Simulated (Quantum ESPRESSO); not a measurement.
# YCrO4: parallel and opposed starts

Aim: find out which collinear order of YCrO4 costs least.

Main program and level: Quantum ESPRESSO 7.5; LDA with U = 3.5 eV on Cr d (ortho-atomic projectors); plane waves with GBRV 1.5 LDA potentials, no spin-orbit coupling.

### 1. Set-up

The structure is tetragonal, space group I4_1/amd (No. 141). The conventional cell has a = 7.112 Å, b = 7.112 Å, c = 6.251 Å, α = 90.00°, β = 90.00°, γ = 90.00°. Y has 8 O at 2.32 to 2.45 Å nearest. Nearest to Cr lie 4 O at 1.67 Å. Nearest to O lie 1 Cr at 1.67 Å and 2 Y at 2.32 to 2.45 Å. Farther neighbours and most contacts between anions are not listed.

Structure file:

```cif
data_structure
_symmetry_space_group_name_H-M 'I4_1/amd:1'
_symmetry_Int_Tables_number 141
_cell_length_a 7.1120
_cell_length_b 7.1120
_cell_length_c 6.2510
_cell_angle_alpha 90.000
_cell_angle_beta 90.000
_cell_angle_gamma 90.000
_cell_volume 316.18
loop_
_atom_site_label
_atom_site_type_symbol
_atom_site_symmetry_multiplicity
_atom_site_Wyckoff_symbol
_atom_site_fract_x
_atom_site_fract_y
_atom_site_fract_z
_atom_site_occupancy
Y1 Y 4 a 0.00000 0.00000 0.00000 1
Cr1 Cr 4 b 0.00000 0.00000 0.50000 1
O1 O 16 h 0.00000 0.18200 0.33200 1
```

The cell comes from the Crystallography Open Database.

### 2. Run 1 (ferro ++)

The signs are those of the starting moments on the seeded atoms, the atoms that are given a moment.

File pw.in:

```
&CONTROL
  calculation = 'scf'
  prefix = 'pwscf'
  outdir = './tmp'
  pseudo_dir = './pseudo'
  disk_io = 'nowf'
/
&SYSTEM
  ibrav = 0
  nat = 12
  ntyp = 3
  ecutwfc = 40
  ecutrho = 280
  nbnd = 67
  occupations = 'smearing'
  smearing = 'fd'
  degauss = 0.00367493
  nspin = 2
  starting_magnetization(1) = 0
  starting_magnetization(2) = 0.2143
  starting_magnetization(3) = 0
/
&ELECTRONS
  conv_thr = 2.4d-08
  electron_maxstep = 150
  mixing_beta = 0.3
/
ATOMIC_SPECIES
Y      88.9058 y_lda_v1.4.uspp.F.UPF
Cr     51.9961 cr_lda_v1.5.uspp.F.UPF
O      15.9990 o_lda_v1.2.uspp.F.UPF
CELL_PARAMETERS angstrom
  -3.5560000000    3.5560000000    3.1255000000
   3.5560000000   -3.5560000000    3.1255000000
   3.5560000000    3.5560000000   -3.1255000000
ATOMIC_POSITIONS crystal
Y       0.0000000000    0.0000000000    0.0000000000
Y       0.7500000000    0.2500000000    0.5000000000
Cr      0.5000000000    0.5000000000    0.0000000000
Cr      0.2500000000    0.7500000000    0.5000000000
O       0.5140000000    0.3320000000    0.1820000000
O       0.0820000000    0.4000000000    0.3180000000
O       0.1500000000    0.3320000000    0.8180000000
O       0.0820000000    0.7640000000    0.6820000000
O       0.2360000000    0.9180000000    0.3180000000
O       0.6680000000    0.4860000000    0.8180000000
O       0.6000000000    0.9180000000    0.6820000000
O       0.6680000000    0.8500000000    0.1820000000
K_POINTS automatic
4 4 4 0 0 0
HUBBARD {ortho-atomic}
U Cr-3d 3.5000
```

Run with:

```
$ OMP_NUM_THREADS=1 mpirun -n 4 pw.x -nk 4 -in pw.in > pw.out
```

Output:

```text
Program PWSCF v.7.5 starts

     Message from routine setup:
     using ibrav=0 with symmetry is DISCOURAGED, use correct ibrav instead

     K-points division:     npool     =       4
     Subspace diagonalization in iterative solution of the eigenvalue problem:

     G-vector sticks info
     --------------------
     sticks:   dense  smooth     PW     G-vecs:    dense   smooth      PW
     Sum        2497    1433    457                84471    36447    6633

     Using Slab Decomposition

     bravais-lattice index     =            0
     lattice parameter (alat)  =      11.1892  a.u.
     unit-cell volume          =    1066.8408 (a.u.)^3
     number of atoms/cell      =           12
     number of atomic types    =            3
     number of electrons       =        98.00
     number of Kohn-Sham states=           67
     kinetic-energy cutoff     =      40.0000  Ry
     charge density cutoff     =     280.0000  Ry
     scf convergence threshold =      2.4E-08
     mixing beta               =       0.3000
     number of iterations used =            8  plain     mixing
     Exchange-correlation= SLA  PZ   NOGX NOGC
                           (   1   1   0   0   0   0   0)
     Hubbard projectors: ortho-atomic
     Hubbard parameters of DFT+U (Dudarev formulation) in eV:
     U(Cr-3d) =  3.5000

     Internal variables: lda_plus_u =T, lda_plus_u_kind = 0

     Internal variables: orbital_resolved =F, hub_pot_fix =F, apply_U = F

     celldm(1)=  11.189193  celldm(2)=   0.000000  celldm(3)=   0.000000
     celldm(4)=   0.000000  celldm(5)=   0.000000  celldm(6)=   0.000000

     crystal axes: (cart. coord. in units of alat)
               a(1) = (  -0.600568   0.600568   0.527861 )
               a(2) = (   0.600568  -0.600568   0.527861 )
               a(3) = (   0.600568   0.600568  -0.527861 )

     reciprocal axes: (cart. coord. in units 2 pi/alat)
               b(1) = ( -0.000000  0.832546  0.947219 )
               b(2) = (  0.832546 -0.000000  0.947219 )
               b(3) = (  0.832546  0.832546  0.000000 )

     PseudoPot. # 1 for Y  read from file:
     y_lda_v1.4.uspp.F.UPF
     Pseudo is Ultrasoft + core correction, Zval = 11.0
     Generated by new atomic code, or converted to UPF format
     Using radial grid of  885 points,  6 beta functions with:
                l(1) =   0
                l(2) =   0
                l(3) =   1
                l(4) =   1
                l(5) =   2
                l(6) =   2
     Q(r) pseudized with  8 coefficients,  rinner =    1.200   1.200   1.200
                                                       1.200   1.200

     PseudoPot. # 2 for Cr read from file:
     cr_lda_v1.5.uspp.F.UPF
     Pseudo is Ultrasoft + core correction, Zval = 14.0
     Generated by new atomic code, or converted to UPF format
     Using radial grid of  857 points,  6 beta functions with:
                l(1) =   0
                l(2) =   0
                l(3) =   1
                l(4) =   1
                l(5) =   2
                l(6) =   2
     Q(r) pseudized with  8 coefficients,  rinner =    0.950   0.950   0.950
                                                       0.950   0.950

     PseudoPot. # 3 for O  read from file:
     o_lda_v1.2.uspp.F.UPF
     Pseudo is Ultrasoft + core correction, Zval =  6.0
     Generated by new atomic code, or converted to UPF format
     Using radial grid of  737 points,  5 beta functions with:
                l(1) =   0
                l(2) =   0
                l(3) =   1
                l(4) =   1
                l(5) =   2
     Q(r) pseudized with  8 coefficients,  rinner =    0.900   0.900   0.900
                                                       0.900   0.900

     atomic species   valence    mass     pseudopotential
     Y                11.00    88.90580     Y ( 1.00)
     Cr               14.00    51.99610     Cr( 1.00)
     O                 6.00    15.99900     O ( 1.00)

     Starting magnetic structure
     atomic species   magnetization
     Y               0.000
     Cr              0.214
     O               0.000

     16 Sym. Ops., with inversion, found ( 8 have fractional translation)

   Cartesian axes

     site n.     atom                  positions (alat units)
         1        Y      tau(   1) = (   0.0000000   0.0000000   0.0000000  )
         2        Y      tau(   2) = (   0.0000000   0.6005675   0.2639305  )
         3        Cr     tau(   3) = (   0.0000000   0.0000000   0.5278610  )
         4        Cr     tau(   4) = (   0.6005675   0.0000000   0.2639305  )
         5        O      tau(   5) = (  -0.0000000   0.2186066   0.3504997  )
         6        O      tau(   6) = (   0.3819610   0.0000000   0.0865692  )
         7        O      tau(   7) = (   0.6005675   0.3819610  -0.1773613  )
         8        O      tau(   8) = (   0.8191741  -0.0000000   0.0865692  )
         9        O      tau(   9) = (   0.6005675  -0.2186066   0.4412918  )
        10        O      tau(  10) = (   0.3819610   0.6005675   0.1773613  )
        11        O      tau(  11) = (   0.6005675   0.2186066   0.4412918  )
        12        O      tau(  12) = (   0.2186066  -0.0000000   0.7052223  )

     number of k points=    13  Fermi-Dirac smearing, width (Ry)=  0.0037
                       cart. coord. in units 2pi/alat
        k(    1) = (   0.0000000   0.0000000   0.0000000), wk =   0.0156250
        k(    2) = (   0.2081365   0.2081365   0.0000000), wk =   0.0625000
        k(    3) = (  -0.4162729  -0.4162729   0.0000000), wk =   0.0312500
        k(    4) = (   0.2081365  -0.0000000   0.2368048), wk =   0.1250000
        k(    5) = (   0.4162729   0.2081365   0.2368048), wk =   0.2500000
        [... 8 further k-points ...]

     Dense  grid:    84471 G-vectors     FFT dimensions: (  60,  60,  60)

     Smooth grid:    36447 G-vectors     FFT dimensions: (  48,  48,  48)

     Check: negative core charge=   -0.000005
     Generating pointlists ...
     new r_m :   0.1616 (alat units)  1.8077 (a.u.) for type    1
     new r_m :   0.1161 (alat units)  1.2993 (a.u.) for type    2
     new r_m :   0.1161 (alat units)  1.2993 (a.u.) for type    3

     Initial potential from superposition of free atoms

     starting charge      95.9924, renormalised to      98.0000

     negative rho (up, down):  1.414E-03 9.026E-04

     STARTING HUBBARD OCCUPATIONS:

     =================== HUBBARD OCCUPATIONS ===================
     ------------------------ ATOM    3 ------------------------
     Tr[ns(  3)] (up, down, total) =   3.40000  0.00000  3.40000
     Atomic magnetic moment for atom   3 =   3.40000
     [... lines left out ...]
     ------------------------ ATOM    4 ------------------------
     Tr[ns(  4)] (up, down, total) =   3.40000  0.00000  3.40000
     Atomic magnetic moment for atom   4 =   3.40000
     [... lines left out ...]
     Number of occupied Hubbard levels =    6.8000

     Atomic wfc used for Hubbard projectors are orthogonalized

     Starting wfcs are   78 randomized atomic wfcs

     Self-consistent Calculation

     iteration #  1     ecut=    40.00 Ry     beta= 0.30
     Davidson diagonalization with overlap
     ethr =  1.00E-02,  avg # of iterations =  2.5

     =================== HUBBARD OCCUPATIONS ===================
     ------------------------ ATOM    3 ------------------------
     Tr[ns(  3)] (up, down, total) =   2.31472  0.82184  3.13656
     Atomic magnetic moment for atom   3 =   1.49288
     [... lines left out ...]
     ------------------------ ATOM    4 ------------------------
     Tr[ns(  4)] (up, down, total) =   2.31472  0.82184  3.13656
     Atomic magnetic moment for atom   4 =   1.49288
     [... lines left out ...]
     Number of occupied Hubbard levels =    6.2731

     negative rho (up, down):  1.298E-03 1.615E-03

     total energy              =    -794.63245045 Ry
     estimated scf accuracy    <       3.70485020 Ry

     total magnetization       =     2.00 Bohr mag/cell
     absolute magnetization    =     3.83 Bohr mag/cell

     iteration #  2     ecut=    40.00 Ry     beta= 0.30
     Davidson diagonalization with overlap
     ethr =  3.78E-03,  avg # of iterations =  2.0

     negative rho (up, down):  9.103E-04 1.646E-03

     total energy              =    -795.03925363 Ry
     estimated scf accuracy    <       3.06915737 Ry

     total magnetization       =     2.00 Bohr mag/cell
     absolute magnetization    =     4.03 Bohr mag/cell

     iteration #  3     ecut=    40.00 Ry     beta= 0.30
     Davidson diagonalization with overlap
     ethr =  3.13E-03,  avg # of iterations =  1.5

     negative rho (up, down):  6.902E-04 2.037E-03

     total energy              =    -795.45366744 Ry
     estimated scf accuracy    <       0.34469354 Ry

     total magnetization       =     2.00 Bohr mag/cell
     absolute magnetization    =     3.46 Bohr mag/cell

     [... further iterations left out ...]

     iteration # 13     ecut=    40.00 Ry     beta= 0.30
     Davidson diagonalization with overlap
     ethr =  1.03E-08,  avg # of iterations =  2.1

     negative rho (up, down):  4.943E-04 2.358E-03

     total energy              =    -795.51638527 Ry
     estimated scf accuracy    <       0.00001004 Ry

     total magnetization       =     2.00 Bohr mag/cell
     absolute magnetization    =     2.51 Bohr mag/cell

     iteration # 14     ecut=    40.00 Ry     beta= 0.30
     Davidson diagonalization with overlap
     ethr =  1.02E-08,  avg # of iterations =  2.0

     negative rho (up, down):  4.946E-04 2.358E-03

     total energy              =    -795.51639929 Ry
     estimated scf accuracy    <       0.00000038 Ry

     total magnetization       =     2.00 Bohr mag/cell
     absolute magnetization    =     2.49 Bohr mag/cell

     iteration # 15     ecut=    40.00 Ry     beta= 0.30
     Davidson diagonalization with overlap
     ethr =  3.89E-10,  avg # of iterations =  3.4

     negative rho (up, down):  4.945E-04 2.358E-03

     total energy              =    -795.51639956 Ry
     estimated scf accuracy    <       0.00000006 Ry

     total magnetization       =     2.00 Bohr mag/cell
     absolute magnetization    =     2.49 Bohr mag/cell

     iteration # 16     ecut=    40.00 Ry     beta= 0.30
     Davidson diagonalization with overlap
     ethr =  5.79E-11,  avg # of iterations =  2.2

     negative rho (up, down):  4.946E-04 2.358E-03

     Magnetic moment per site  (integrated on atomic sphere of radius R)
     atom   1 (R=0.162)  charge=  7.3614  magn=  0.0122
     atom   2 (R=0.162)  charge=  7.3614  magn=  0.0122
     atom   3 (R=0.116)  charge=  9.8116  magn=  0.7774
     atom   4 (R=0.116)  charge=  9.8116  magn=  0.7774
     atom   5 (R=0.116)  charge=  4.5977  magn= -0.0066
     atom   6 (R=0.116)  charge=  4.5977  magn= -0.0066
     atom   7 (R=0.116)  charge=  4.5977  magn= -0.0066
     atom   8 (R=0.116)  charge=  4.5977  magn= -0.0066
     atom   9 (R=0.116)  charge=  4.5977  magn= -0.0066
     atom  10 (R=0.116)  charge=  4.5977  magn= -0.0066
     atom  11 (R=0.116)  charge=  4.5977  magn= -0.0066
     atom  12 (R=0.116)  charge=  4.5977  magn= -0.0066

     End of self-consistent calculation

     =================== HUBBARD OCCUPATIONS ===================
     ------------------------ ATOM    3 ------------------------
     Tr[ns(  3)] (up, down, total) =   2.59095  1.59943  4.19038
     Atomic magnetic moment for atom   3 =   0.99152
     [... lines left out ...]
     ------------------------ ATOM    4 ------------------------
     Tr[ns(  4)] (up, down, total) =   2.59095  1.59943  4.19038
     Atomic magnetic moment for atom   4 =   0.99152
     [... lines left out ...]
     Number of occupied Hubbard levels =    8.3808

     [... lines left out ...]
     the Fermi energy is     8.1279 ev

!    total energy              =    -795.51639958 Ry
     estimated scf accuracy    <          4.1E-09 Ry
     smearing contrib. (-TS)   =      -0.00063645 Ry
     internal energy E=F+TS    =    -795.51576313 Ry

     The total energy is F=E-TS. E is the sum of the following terms:
     one-electron contribution =    -395.31721696 Ry
     hartree contribution      =     239.81964273 Ry
     xc contribution           =    -156.28951859 Ry
     ewald contribution        =    -484.25785800 Ry
     Hubbard energy            =       0.52918768 Ry

     total magnetization       =     2.00 Bohr mag/cell
     absolute magnetization    =     2.49 Bohr mag/cell

     convergence has been achieved in  16 iterations

=------------------------------------------------------------------------------=
   JOB DONE.
=------------------------------------------------------------------------------=
```

Run time: 76 s. Hardware: 4 MPI ranks of Arm Neoverse V2, shared host; peak memory 0.85 GiB; 5 min of CPU time.

Spin moment in the atom's sphere by atom:

```csv
atom,spin moment in the atom's sphere (μB)
Y1,0.012
Y2,0.012
Cr3,0.777
Cr4,0.777
O5,-0.007
O6,-0.007
O7,-0.007
O8,-0.007
O9,-0.007
O10,-0.007
O11,-0.007
O12,-0.007
```

This step gave:

* smearing term TS: 0.008659 eV
* magnetization: 2 μB
* absolute magnetization: 2.487 μB
* final state: ferromagnetic

Spin density in the ac plane of the conventional cell at fractional y = 0.000, with atoms of Y and Cr and O within 0.2 Å of it.

Values in e/Å³, 9 rows by 16 columns, each cell a mean:
```
0.0 0.0 0.0 0.0 0.0 0.0 0.0 0.0 0.0 0.0 0.0 0.0 0.0 0.0 0.0 0.0
0.0 0.0 0.0 0.0 0.0 0.0 0.0 0.0 0.0 0.0 0.0 0.0 0.0 0.0 0.0 0.0
0.0 0.0 0.0 0.0 0.0 0.0 0.0 0.0 0.0 0.0 0.0 0.0 0.0 0.0 0.0 0.0
1.0 0.1 0.0 0.0 0.0 0.0 0.0 0.0 0.0 0.0 0.0 0.0 0.0 0.0 0.0 0.5
1.6 0.2 0.0 0.0 0.0 0.0 0.0 0.0 0.0 0.0 0.0 0.0 0.0 0.0 0.1 0.8
0.5 0.0 0.0 0.0 0.0 0.0 0.0 0.3 0.5 0.0 0.0 0.0 0.0 0.0 0.0 0.3
0.0 0.0 0.0 0.0 0.0 0.0 0.1 0.8 1.6 0.2 0.0 0.0 0.0 0.0 0.0 0.0
0.0 0.0 0.0 0.0 0.0 0.0 0.0 0.4 1.0 0.1 0.0 0.0 0.0 0.0 0.0 0.0
0.0 0.0 0.0 0.0 0.0 0.0 0.0 0.0 0.0 0.0 0.0 0.0 0.0 0.0 0.0 0.0
```
Columns run along a (7.1 Å), rows up along c (6.3 Å), edges of the conventional cell, whose origin can differ from the input's. Atoms in or near the plane, at fractional coordinates: Y at (0.00, 0.00), Y at (0.50, 0.75), Cr at (0.00, 0.50), Cr at (0.50, 0.25), O at (0.32, 0.08), O at (0.68, 0.08), O at (0.82, 0.67), O at (0.18, 0.67).

Valence density in the ac plane of the conventional cell at fractional y = 0.000, with atoms of Y and Cr and O within 0.2 Å of it. It is the smooth field of the valence electrons, not physical close to the nuclei.

Values in e/Å³, 9 rows by 16 columns, each cell a mean:
```
 2  2  0  0  0  1  0  0  0  0  1  0  0  0  1  2
 0  0  1  1  0  0  1  2  2  2  0  0  0  1  0  0
 0  1  4  5  2  0  2  2  2  2  1  1  4  5  2  0
 5  2  3  3  1  0  0  1  1  0  0  1  3  4  2  4
11  4  0  0  0  0  0  0  0  0  0  0  0  0  2 11
 2  1  0  0  0  0  0  2  2  1  0  0  0  0  0  2
 0  0  0  0  0  0  2 10 11  4  0  0  0  0  0  0
 1  0  0  1  2  4  2  4  5  2  3  3  1  0  0  1
 2  2  1  1  4  5  2  0  0  1  4  5  2  0  2  2
```
Columns run along a (7.1 Å), rows up along c (6.3 Å), edges of the conventional cell, whose origin can differ from the input's. Atoms in or near the plane, at fractional coordinates: Y at (0.00, 0.00), Y at (0.50, 0.75), Cr at (0.00, 0.50), Cr at (0.50, 0.25), O at (0.32, 0.08), O at (0.68, 0.08), O at (0.82, 0.67), O at (0.18, 0.67).

(Continued in part 2 of 3.)

[Logs and program files are shortened in this print: banners, set-up blocks, solver, clock and traceback lines can be left out without a mark of their own.]

[Logs are printed without paths, hosts, clocks, repeated set-up lines and the standing remarks that a program may print on its own settings, such as how far it seeks lower states.]

[Hosts, paths, dates, database ids (printed as entryN), source tags and the programs' standing remarks are cut or masked in the printed files.]

[Where a cell is said to come from a database of computed structures, the database is the Materials Project.]
